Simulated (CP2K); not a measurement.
## Core excitations of maleimide

Wanted: line positions and strengths at the N K edge of maleimide.

Program: CP2K 2026.2. Level of theory: linear-response TDDFT with core-valence separation, all-electron GAPW. Results are calculated unless marked as measured.

### 1. Starting point

Bond lengths: O1–C2 1.215 Å, C2–N3 1.349 Å, N3–C4 1.349 Å, C4–O5 1.215 Å, C4–C6 1.466 Å, C2–C7 1.466 Å, C6–C7 1.335 Å, N3–H8 1.006 Å, C6–H9 1.075 Å, C7–H10 1.075 Å. Angles: O1–C2–N3 128.0°, O1–C2–C7 125.0°, N3–C2–C7 107.0°, C2–N3–C4 110.8°, C2–N3–H8 124.6°, C4–N3–H8 124.6°, N3–C4–O5 128.0°, N3–C4–C6 107.0°, O5–C4–C6 125.0°, C4–C6–C7 107.6°, C4–C6–H9 123.6°, C7–C6–H9 128.8°, C2–C7–C6 107.6°, C2–C7–H10 123.6°.

### 2. Geometry

The start structure is a rough guess, built from the bonding pattern.

File run.inp:

```
&GLOBAL
  PROJECT mol
  RUN_TYPE GEO_OPT
  PRINT_LEVEL LOW
  PREFERRED_DIAG_LIBRARY SCALAPACK
&END GLOBAL
&MOTION
  &GEO_OPT
    OPTIMIZER BFGS
    MAX_ITER 60
    MAX_FORCE 6.0E-4
    MAX_DR 6.0E-3
    RMS_DR 3.0E-3
  &END GEO_OPT
&END MOTION
&FORCE_EVAL
  &DFT
    BASIS_SET_FILE_NAME BASIS_MOLOPT_UZH
    POTENTIAL_FILE_NAME POTENTIAL_UZH
    CHARGE 0
    &MGRID
      CUTOFF 320
      REL_CUTOFF 40
    &END MGRID
    &SCF
      EPS_SCF 1.0E-6
      MAX_SCF 60
    &END SCF
    &XC
      &XC_FUNCTIONAL PBE
      &END XC_FUNCTIONAL
    &END XC
  &END DFT
  &SUBSYS
    &CELL
      ABC 12 12 12
      PERIODIC XYZ
    &END CELL
    &TOPOLOGY
      &CENTER_COORDINATES
      &END CENTER_COORDINATES
    &END TOPOLOGY
    &COORD
      O     2.366900   -0.343300    0.124100
      C     1.169900   -0.144400    0.063500
      N     0.520300    1.036400    0.120000
      C    -0.812600    0.856000    0.018900
      O    -1.684900    1.701500    0.033100
      C    -1.041000   -0.586100   -0.116000
      C     0.150500   -1.187400   -0.089300
      H     0.969200    1.930400    0.223400
      H    -2.016600   -1.027200   -0.215700
      H     0.378300   -2.235900   -0.162000
    &END COORD
    &KIND O
      BASIS_SET TZV2P-MOLOPT-PBE-GTH-q6
      POTENTIAL GTH-PBE-q6
    &END KIND
    &KIND C
      BASIS_SET TZV2P-MOLOPT-PBE-GTH-q4
      POTENTIAL GTH-PBE-q4
    &END KIND
    &KIND N
      BASIS_SET TZV2P-MOLOPT-PBE-GTH-q5
      POTENTIAL GTH-PBE-q5
    &END KIND
    &KIND H
      BASIS_SET TZV2P-MOLOPT-PBE-GTH-q1
      POTENTIAL GTH-PBE-q1
    &END KIND
  &END SUBSYS
&END FORCE_EVAL
```

Launch:

```bash
$ OMP_NUM_THREADS=2 cp2k.psmp -i run.inp -o run.out
```

Numbers of over 12 decimals in the logs are rounded to 6 here.

The log of the run:

```text
 [... set-up and first SCF ...]
    19 DIIS/Diag.  0.16E-05    1.0     0.00000087       -66.5148150642  9.95E-13
  *** SCF run converged in    19 steps ***
  Electronic density on regular grids:        -36.0000000202       -0.0000000202
  Core density on regular grids:               35.9999999980       -0.0000000020
  Total charge density on r-space grids:       -0.0000000222
  Total charge density g-space grids:          -0.0000000222
  Overlap energy of the core charge distribution:               2.95333e-06
[...]
Total charge density on r-space grids:        0.0000000670
  Total charge density g-space grids:           0.0000000670
  Overlap energy of the core charge distribution:               2.27376e-06
  Self energy of the core charge distribution:               -165.476623
  Core Hamiltonian energy:                                     49.101016
  Hartree energy:                                              67.366108
  Exchange-correlation energy:                                -17.513915
  Total energy:                                               -66.523412
 ENERGY| Total FORCE_EVAL ( QS ) energy [hartree]            -66.523412
```

The job ended after 4.8 min (2 threads of Arm Neoverse V2, shared host; peak memory 0.99 GiB; 8.1 min of CPU time).

The optimisation converged. Bond lengths (Å): O1–C2 1.222, C2–N3 1.402, C2–C7 1.503, N3–C4 1.402, C4–O5 1.222, C4–C6 1.502, C6–C7 1.342, C–H 1.086, N–H 1.015.

### 3. N K edge, PBEh(45%), aug-cc-pVDZ

One atom of each bonding pattern is excited: N3 (bonded to 2 C and H).

File run.inp:

```
&GLOBAL
  PROJECT mol
  RUN_TYPE ENERGY
  PRINT_LEVEL LOW
  PREFERRED_DIAG_LIBRARY SCALAPACK
&END GLOBAL
&FORCE_EVAL
  &DFT
    BASIS_SET_FILE_NAME EMSL_BASIS_SETS
    POTENTIAL_FILE_NAME POTENTIAL
    AUTO_BASIS RI_XAS MEDIUM
    CHARGE 0
    &MGRID
      CUTOFF 300
      REL_CUTOFF 50
      NGRIDS 5
    &END MGRID
    &QS
      METHOD GAPW
    &END QS
    &POISSON
      PERIODIC NONE
      PSOLVER WAVELET
    &END POISSON
    &SCF
      SCF_GUESS ATOMIC
      EPS_SCF 1.0E-07
      MAX_SCF 60
    &END SCF
    &XC
      &XC_FUNCTIONAL
        &HYB_GGA_XC_PBEH
          _BETA 0.45
        &END HYB_GGA_XC_PBEH
      &END XC_FUNCTIONAL
      &HF
        FRACTION 0.45
        &MEMORY
          MAX_MEMORY 3600
        &END MEMORY
      &END HF
    &END XC
    &XAS_TDP
      &DONOR_STATES
        DEFINE_EXCITED BY_INDEX
        ATOM_LIST 3
        STATE_TYPES 1s
        N_SEARCH 7
        LOCALIZE
      &END DONOR_STATES
      TAMM_DANCOFF T
      N_EXCITED 30
      GRID N 150 200
      &KERNEL
        RI_REGION 3
        &XC_FUNCTIONAL
          &HYB_GGA_XC_PBEH
            _BETA 0.45
          &END HYB_GGA_XC_PBEH
        &END XC_FUNCTIONAL
        &EXACT_EXCHANGE
          FRACTION 0.45
        &END EXACT_EXCHANGE
      &END KERNEL
    &END XAS_TDP
    &LOCALIZE
    &END LOCALIZE
  &END DFT
  &SUBSYS
    &CELL
      ABC 13 13 13
      PERIODIC NONE
    &END CELL
    &TOPOLOGY
      &CENTER_COORDINATES
      &END CENTER_COORDINATES
    &END TOPOLOGY
    &COORD
      O     2.415673   -0.358120    0.129954
      C     1.207104   -0.187351    0.064408
      N     0.544221    1.045887    0.129388
      C    -0.844243    0.883995    0.020930
      O    -1.675532    1.779056    0.041169
      C    -1.065313   -0.594511   -0.122584
      C     0.123458   -1.216673   -0.098123
      H     1.010499    1.940794    0.237422
      H    -2.061286   -1.015979   -0.225978
      H     0.345419   -2.277097   -0.176586
    &END COORD
    &KIND O
      BASIS_SET aug-cc-pVDZ
      POTENTIAL ALL
    &END KIND
    &KIND C
      BASIS_SET aug-cc-pVDZ
      POTENTIAL ALL
    &END KIND
    &KIND N
      BASIS_SET aug-cc-pVDZ
      POTENTIAL ALL
    &END KIND
    &KIND H
      BASIS_SET aug-cc-pVDZ
      POTENTIAL ALL
    &END KIND
  &END SUBSYS
&END FORCE_EVAL
```

The log of the run:

```text
[banner, memory and clock lines left out]
 [... set-up lines ...]
 [... banner ...]
 TOTAL NUMBERS AND MAXIMUM NUMBERS
  Total number of            - Atomic kinds:                                   4
                             - Atoms:                                         10
                             - Shell sets:                                    71
                             - Shells:                                        78
                             - Primitive Cartesian functions:                140
                             - Cartesian basis functions:                    202
                             - Spherical basis functions:                    188
  Maximum angular momentum of the orbital basis functions:                     2
 SCF PARAMETERS         Density guess:                                    ATOMIC
                        max_scf:                                              60
                        max_scf_history:                                       0
                        max_diis:                                              4
                        eps_scf:                                        1.00E-07
                        eps_scf_history:                                0.00E+00
                        eps_diis:                                       1.00E-01
                        eps_eigval:                                     1.00E-05
                        level_shift [a.u.]:                             0.000000
                        Mixing method:                           DIRECT_P_MIXING
                        No outer SCF
 Extrapolation method: initial_guess
 Number of electrons:                                                         50
 Number of occupied orbitals:                                                 25
 Number of molecular orbitals:                                                25
 Number of orbital functions:                                                188
 Number of independent orbital functions:                                    188
 SCF WAVEFUNCTION OPTIMIZATION
  Step     Update method      Time    Convergence         Total energy    Change
     1 P_Mix/Diag. 0.40E+00   13.2     1.16475891      -361.0775933331 -3.61E+02
     2 P_Mix/Diag. 0.40E+00    2.6     0.65748579      -360.0527384363  1.02E+00
     3 P_Mix/Diag. 0.40E+00    2.7     0.36693936      -359.5836042146  4.69E-01
     4 P_Mix/Diag. 0.40E+00    2.6     0.20778026      -359.3571009893  2.27E-01
     5 P_Mix/Diag. 0.40E+00    2.6     0.11761983      -359.2416524291  1.15E-01
     6 P_Mix/Diag. 0.40E+00    2.6     0.06649125      -359.1799937254  6.17E-02
     7 DIIS/Diag.  0.33E-02    2.6     0.05722817      -359.1458426793  3.42E-02
     8 DIIS/Diag.  0.94E-03    2.6     0.00059938      -359.0989413794  4.69E-02
     9 DIIS/Diag.  0.14E-02    2.6     0.00143716      -359.0989387722  2.61E-06
    10 DIIS/Diag.  0.12E-02    2.6     0.00136723      -359.0989419626 -3.19E-06
    11 DIIS/Diag.  0.12E-03    2.6     0.00013553      -359.0989444030 -2.44E-06
    12 DIIS/Diag.  0.57E-04    2.7     0.00002815      -359.0989444179 -1.49E-08
    13 DIIS/Diag.  0.17E-04    2.7     0.00001351      -359.0989444195 -1.67E-09
    14 DIIS/Diag.  0.16E-05    2.7     0.00000140      -359.0989444198 -2.16E-10
    15 DIIS/Diag.  0.63E-06    2.6     0.00000064      -359.0989444198 -4.04E-12
    16 DIIS/Diag.  0.14E-06    2.7     0.00000016      -359.0989444198 -1.19E-12
    17 DIIS/Diag.  0.92E-07    2.7     0.00000008      -359.0989444198  5.68E-14
  *** SCF run converged in    17 steps ***
  Electronic density on regular grids:        -37.0055090484       12.9944909516
  Core density on regular grids:               50.0000000000       -0.0000000000
  Hard and soft densities (Lebedev):         -245.1991689248     -232.2046773746
  Total Rho_soft + Rho1_hard - Rho1_soft      -50.0000005985
  Total charge density (r-space):              -0.0000005985
  Total Rho_soft + Rho0_soft (g-space):        -0.0000006794
  Overlap energy of the core charge distribution:               9.17298e-06
  Self energy of the core charge distribution:               -314.302226
  Core Hamiltonian energy:                                    -48.445392
  Hartree energy:                                             108.072556
  Exchange-correlation energy:                                -10.722511
  Hartree-Fock Exchange energy:                               -20.163575
  GAPW| Exc from hard and soft atomic rho1:                   -15.585598
  GAPW| local Eh = 1 center integrals:                        -57.952207
  Total energy:                                              -359.098944
  !===========================================================================!
  !                              XAS TDP                                      !
  !    Starting TDDFPT driven X-rays absorption spectroscopy calculations     !
  !===========================================================================!
  # Create and initialize the XAS_TDP environment
 LOCALIZE| The spread relative to a set of orbitals is computed
 LOCALIZE| Orbitals to be localized: Those with index between          1 and        7
 LOCALIZE| Spread defined by the Berry phase operator
 LOCALIZE| Optimal unitary transformation generated by Jacobi algorithm
  XAS_TDP| Reference calculation: Restricted Closed-Shell Kohn-Sham
  XAS_TDP| Tamm-Dancoff Approximation (TDA): On
  XAS_TDP| Transition Dipole Representation: VELOCITY
  XAS_TDP| EPS_PGF_XAS: 1.0E-05 (= EPS_PGF_ORB)
  XAS_TDP| EPS_FILTER: 1.0E-10
  XAS_TDP| Radial Grid(s) Info: Kind,  na,  nr
                                   N, 150, 200
  XAS_TDP| RI Region's Radius:  3.00 Ang
  XAS_TDP| XC Kernel Functional(s) used for the kernel:
 [... set-up lines ...]
  XAS_TDP| Exact Exchange Kernel: Yes
  EXACT_EXCHANGE| Scale: 0.450
  EXACT_EXCHANGE| Potential : Coulomb
  EXACT_EXCHANGE| EPS_SCREENING: 1.0E-08
  XAS_TDP| Overlap matrix occupation:  1.00
  # Localizing core orbitals for better identification
    Spread Functional     sum_in -w_i ln(|z_in|^2)    sum_in w_i(1-|z_in|^2)
                          sum_in w_i(1-|z_in|^2)/n
    Initial Spread (Berry) :                 4.0353405245        3.9224972562
                                             0.5603567509
    Localization by iterative Jacobi rotation
    Localization  for spin   1 converged in      3 iterations
    Spread Functional     sum_in -w_i ln(|z_in|^2)    sum_in w_i(1-|z_in|^2)
                          sum_in w_i(1-|z_in|^2)/n
    Total Spread (Berry) :                   0.5715261853        0.5709869861
                                             0.0815695694
  # Diagonalize localized MOs wrt the KS matrix in the subspace of each excited
    atom for better donor state identification.
  # Assign the relevant subset of the    7  lowest energy MOs to excited atoms
                    Associated    Associated        Distance to   MO spread (Ang^2)
  Spin  MO index    atom index     atom kind    MO center (Ang)   -w_i ln(|z_ij|^2)
     1         3             3             N          1.871E-05           1.986E-02
  # Integrating the xc kernel on the atomic grids ...
      Excited atom, natoms in RI_REGION:
                 3                    8
  # Computing the RI 3-center Coulomb integrals ...
  # Computing the RI 3-center Exchange integrals for batch    1(/   1) of 1 atoms of kind: N
  # Start of calculations for donor state of type 1s for atom   3 of kind N
    The following localized MO(s) have been associated with the donor state(s)
    based on the overlap with the components of a minimal STO basis:
                                             Spin   MO index     overlap(sum)
                                                1          3          0.99336
    The next best overlap for spin 1 is 0.00000 for MO with index    1
    Mulliken population analysis retricted to the associated MO(s) yields:
                                                  Spin  MO index     charge
                                                     1         3      0.993
    Calculations done:
    First singlet XAS excitation energy (eV):                396.789935
  !===========================================================================!
  !     End of TDDFPT driven X-rays absorption spectroscopy calculations      !
  !===========================================================================!
 ENERGY| Total FORCE_EVAL ( QS ) energy [hartree]           -359.098944
```

Run time: 62 s. Hardware: 2 threads; peak memory 2 GiB; 1.8 min of CPU time.

188 basis functions. The leading line of an atom is its first one with 35 % of the strongest within 2.5 eV of its lowest line over the strength cut. The first lines with a strength over 0.0015, states within 0.01 eV together:

| atom | energy (eV) | states | strength, one atom |
| --- | --- | --- | --- |
| N3 (bonded to 2 C and H) | 399.23 | 1 | 0.0292 |
|  | 399.56 | 1 | 0.0152 |
|  | 400.83 | 1 | 0.0056 |
|  | 401.69 | 1 | 0.0030 |
|  | 401.87 | 1 | 0.0113 |
|  | 402.92 | 1 | 0.0026 |
|  | 403.01 | 1 | 0.0232 |

On this uncorrected scale the thresholds (GW2X ionisation energy less its shift, from the run below) lie at N3 402.2 eV; lines above them are discretised continuum.

Broadened with Gaussians of full width 0.5 eV, alike atoms added (oscillator strength per eV; rows of zeros left out):

```csv
E (eV),sum
398.75,0.005
399.00,0.032
399.25,0.064
399.50,0.051
399.75,0.021
400.00,0.003
400.50,0.003
400.75,0.010
401.00,0.008
401.25,0.004
401.50,0.011
401.75,0.026
402.00,0.020
402.25,0.005
402.50,0.005
402.75,0.027
403.00,0.051
403.25,0.035
403.50,0.021
403.75,0.012
404.00,0.004
404.25,0.010
404.50,0.029
404.75,0.024
405.00,0.006
405.25,0.001
405.50,0.002
405.75,0.009
406.00,0.025
406.25,0.035
406.50,0.015
406.75,0.004
```

### 4. GW2X correction, N K edge

Changed: GW2X switched on. The orbitals of the earlier run with this functional and basis are copied in, so most of the SCF is skipped.

Changes to run.inp since step 3:

```diff
@@ -25,3 +25,3 @@
     &SCF
-      SCF_GUESS ATOMIC
+      SCF_GUESS RESTART
       EPS_SCF 1.0E-07
@@ -64,2 +64,4 @@
       &END KERNEL
+      &GW2X
+      &END GW2X
     &END XAS_TDP
```

The log of the run:

```text
 [... SCF ...]
 Total energy:                                              -359.098944
 [...]
  # Start of calculations for donor state of type 1s for atom   3 of kind N
    The following localized MO(s) have been associated with the donor state(s)
    based on the overlap with the components of a minimal STO basis:
                                             Spin   MO index     overlap(sum)
                                                1          3          0.99336
    The next best overlap for spin 1 is 0.00000 for MO with index    1
    Mulliken population analysis retricted to the associated MO(s) yields:
                                                  Spin  MO index     charge
                                                     1         3      0.993
    - GW2X correction for donor MO with spin  1 and MO index    3:
                             iteration                convergence (eV)
                                     1                       14.682886
                                     2                        3.092730
                                     3                        0.053365
                                     4                        0.000014
      Final GW2X shift for this donor MO (eV):   4.941270
    Calculations done:
    First singlet XAS excitation energy (eV):                401.731205
    Ionization potentials for XPS (GW2X):                    407.150873
  !===========================================================================!
  !     End of TDDFPT driven X-rays absorption spectroscopy calculations      !
  !===========================================================================!
 ENERGY| Total FORCE_EVAL ( QS ) energy [hartree]           -357.435204
```

Elapsed: 22 s, on 2 threads; peak memory 2 GiB.

The closing ENERGY line (-357.435 Ha) differs from the SCF total energy (-359.099 Ha); it is printed after the GW2X step and isn't used here.

Against PBEh(45%) in aug-cc-pVDZ, the leading line moves by +4.94 eV, to 404.17 eV.

```csv
atom,GW2X shift (eV),core ionisation energy (eV),leading line (eV),term value (eV)
N3,4.94,407.15,404.17,2.98
```

### 5. Another functional, N K edge

Changed: functional from PBEh(45%) to BHandHLYP.

Changes to run.inp since step 3:

```diff
@@ -31,8 +31,7 @@
       &XC_FUNCTIONAL
-        &HYB_GGA_XC_PBEH
-          _BETA 0.45
-        &END HYB_GGA_XC_PBEH
+        &HYB_GGA_XC_BHANDHLYP
+        &END HYB_GGA_XC_BHANDHLYP
       &END XC_FUNCTIONAL
       &HF
-        FRACTION 0.45
+        FRACTION 0.5
         &MEMORY
@@ -56,8 +55,7 @@
         &XC_FUNCTIONAL
-          &HYB_GGA_XC_PBEH
-            _BETA 0.45
-          &END HYB_GGA_XC_PBEH
+          &HYB_GGA_XC_BHANDHLYP
+          &END HYB_GGA_XC_BHANDHLYP
         &END XC_FUNCTIONAL
         &EXACT_EXCHANGE
-          FRACTION 0.45
+          FRACTION 0.5
         &END EXACT_EXCHANGE
```

The log of the run:

```text
 [... SCF ...]
 Total energy:                                              -359.283798
 [...]
  # Start of calculations for donor state of type 1s for atom   3 of kind N
    The following localized MO(s) have been associated with the donor state(s)
    based on the overlap with the components of a minimal STO basis:
                                             Spin   MO index     overlap(sum)
                                                1          3          0.99332
    The next best overlap for spin 1 is 0.00000 for MO with index    1
    Mulliken population analysis retricted to the associated MO(s) yields:
                                                  Spin  MO index     charge
                                                     1         3      0.993
    Calculations done:
    First singlet XAS excitation energy (eV):                399.418157
  !===========================================================================!
  !     End of TDDFPT driven X-rays absorption spectroscopy calculations      !
  !===========================================================================!
 ENERGY| Total FORCE_EVAL ( QS ) energy [hartree]           -359.283798
```

It took 61 s on 2 threads; peak memory 1.9 GiB; 1.7 min of CPU time.

Against PBEh(45%) in aug-cc-pVDZ, the leading line moves by +2.40 eV, to 401.63 eV; the strength of N3's goes from 0.0292 to 0.0314. The next line of N3 over the strength cut lies 0.04 eV higher, against 0.33.

[end of part 1 of 2]

[Banner, clock and machine lines of the logs are left out without a mark of their own.]

[Logs are printed without paths, hosts, clocks, repeated set-up lines and the standing remarks that a program may print on its own settings, such as how far it seeks lower states.]

[Hosts, paths, dates, database ids (printed as entryN), source tags and the programs' standing remarks are cut or masked in the printed files.]
